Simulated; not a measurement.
Entries from a set of simulations; values are calculated unless marked as measured.

```
Stack of F-AlN-H chair under W2COS MXene, unshifted in a perpendicular field
1.0
     3.15207    0.00000    0.00000
    -1.57604    2.72978    0.00000
     0.00000    0.00000   29.39322
H N Al F S W C O
1 1 1 1 1 2 1 1
Direct
  0.66667 0.33333 0.30619
  0.66667 0.33333 0.34121
  0.33333 0.66667 0.36265
  0.33333 0.66667 0.41871
  0.33333 0.66667 0.52479
  0.66667 0.33333 0.58090
  0.33333 0.66667 0.65574
  0.00000 0.00000 0.61925
  0.66667 0.33333 0.69381
# method: plane-wave DFT, PBE-D3(BJ), built-in PAW (and 5 further levels or steps)
# program: unnamed code
# settings of one run: cutoff 420 eV, 18×18×1 k-mesh, smearing width 0.05 eV, 2 layers, stack of F-AlN-H chair under W2COS MXene, unshifted
# cost: 12 runs, 20 min in all on 4 threads of Intel Xeon Platinum 8375C at 2.90GHz (Ice Lake), shared host (the runs of this entry)
# notes: The program’s warnings: vacuum below Fermi and xc potential rough in thin density. There is no gap over 0.03 eV, with or without the field. The main runs have no spin polarisation; a magnetic state could lie lower and would change these results. The field series itself is without spin-orbit coupling. The MXene’s terminations sit over the metal atoms of its far layer; the site over carbon or nitrogen, which some compounds prefer, was not run.
# gap without field: none
# work function, upper face: 5.78 eV
# step between the vacuum levels: 3.84 eV
# equivalent conductor thickness, atoms held: 15.2 Å
# equivalent conductor thickness, atoms relaxed: 15.3 Å
# largest split over 2k that stays linear in k at 0.2 V/Å: 0.130 eV Å
```

[Logs are printed without paths, hosts, clocks, repeated set-up lines and the standing remarks that a program may print on its own settings, such as how far it seeks lower states.]

[Hosts, paths, dates, database ids (printed as entryN), source tags and the programs' standing remarks are cut or masked in the printed files.]

[Maps of the electrostatic potential energy from the program leave out the sawtooth potential of an applied field or a dipole correction, so their vacuum need not be flat; planar profiles and work functions include it.]
